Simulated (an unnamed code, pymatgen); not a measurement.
# What cell gives these lines?

Radiation: neutrons of λ = 1.909 Å. One phase. It contains Nb, Rb and S. Its calculated density is 3.92 g/cm³.

Calculated pattern (pymatgen): kinematic powder neutron diffraction, constant wavelength, bound coherent scattering lengths of natural elements, Lorentz factor 1/(sin² θ cos θ), nuclear scattering alone, no thermal factor. Listed are lines of intensity 1 or more between 5° and 125°.

2θ in degrees (relative intensity): 22.555 (3.8), 32.111 (63), 39.599 (16), 46.050 (66), 51.863 (3.3), 57.245 (46), 67.165 (73), 71.845 (2.5), 76.403 (31), 80.874 (17), 85.290 (37), 89.678 (1.6), 94.064 (50), 102.936 (24), 107.478 (3.0), 112.138 (36), 116.958 (14), 121.993 (100)

Find the lattice, the cell and the symmetry.

Take 1/d² = (2 sin θ/λ)² for each line. The values are whole multiples N of one number, 0.041979 Å⁻², so the metric is cubic with N = h² + k² + l².

| 2θ (°) | 1/d² (Å⁻²) | N | hkl | a = d√N (Å) |
| --- | --- | --- | --- | --- |
| 22.555 | 0.04198 | 1 | 100 | 4.8808 |
| 32.111 | 0.08396 | 2 | 110 | 4.8808 |
| 39.599 | 0.12594 | 3 | 111 | 4.8807 |
| 46.050 | 0.16792 | 4 | 200 | 4.8807 |
| 51.863 | 0.20989 | 5 | 210 | 4.8807 |
| 57.245 | 0.25188 | 6 | 211 | 4.8807 |
| 67.165 | 0.33583 | 8 | 220 | 4.8808 |
| 71.845 | 0.37780 | 9 | 221, 300 | 4.8808 |
| 76.403 | 0.41979 | 10 | 310 | 4.8807 |
| 80.874 | 0.46176 | 11 | 311 | 4.8808 |
| 85.290 | 0.50374 | 12 | 222 | 4.8808 |
| 89.678 | 0.54572 | 13 | 320 | 4.8807 |
| 94.064 | 0.58770 | 14 | 321 | 4.8807 |
| 102.936 | 0.67166 | 16 | 400 | 4.8807 |
| 107.478 | 0.71363 | 17 | 322, 410 | 4.8808 |
| 112.138 | 0.75562 | 18 | 411, 330 | 4.8807 |
| 116.958 | 0.79760 | 19 | 331 | 4.8807 |
| 121.993 | 0.83957 | 20 | 420 | 4.8807 |

Cell: a = 4.8807 Å; volume 116.3 Å³.

In the true structure no condition holds for general hkl: the lattice is primitive. The space group sets no further condition on zones or rows. Absences alone leave P23, Pm-3, P432, P-43m and Pm-3m; intensities must choose among them.

The cell's mass is ρV/1.6605 = 275 u, which 1 × RbNbS3 (274.57 u each) matches.

Structure used (RbNbS₃, Pm-3m (no. 221)):

```csv
site,atom,x,y,z
1a,Nb,0,0,0
1b,Rb,1/2,1/2,1/2
3d,S,0,0,1/2
```

The structure is made up (other elements in a known structure type) and was relaxed with DFT (r2SCAN) in that symmetry; it need not be stable.

Measured cost of the runs behind these results (RbNbS3), all on 4 threads of Arm Neoverse V2, shared host:

| program | run | level | atoms | k-mesh | cutoff | wall time |
| --- | --- | --- | --- | --- | --- | --- |
| pymatgen | neutron powder pattern | – | – | – | – | 1.2 s |
| unnamed code | cell relaxation | r2SCAN | 5 | 5×5×5 | 500 eV | 8.2 s |

[Logs are printed without paths, hosts, clocks, repeated set-up lines and the standing remarks that a program may print on its own settings, such as how far it seeks lower states.]

[A formula made up here can match a known compound.]
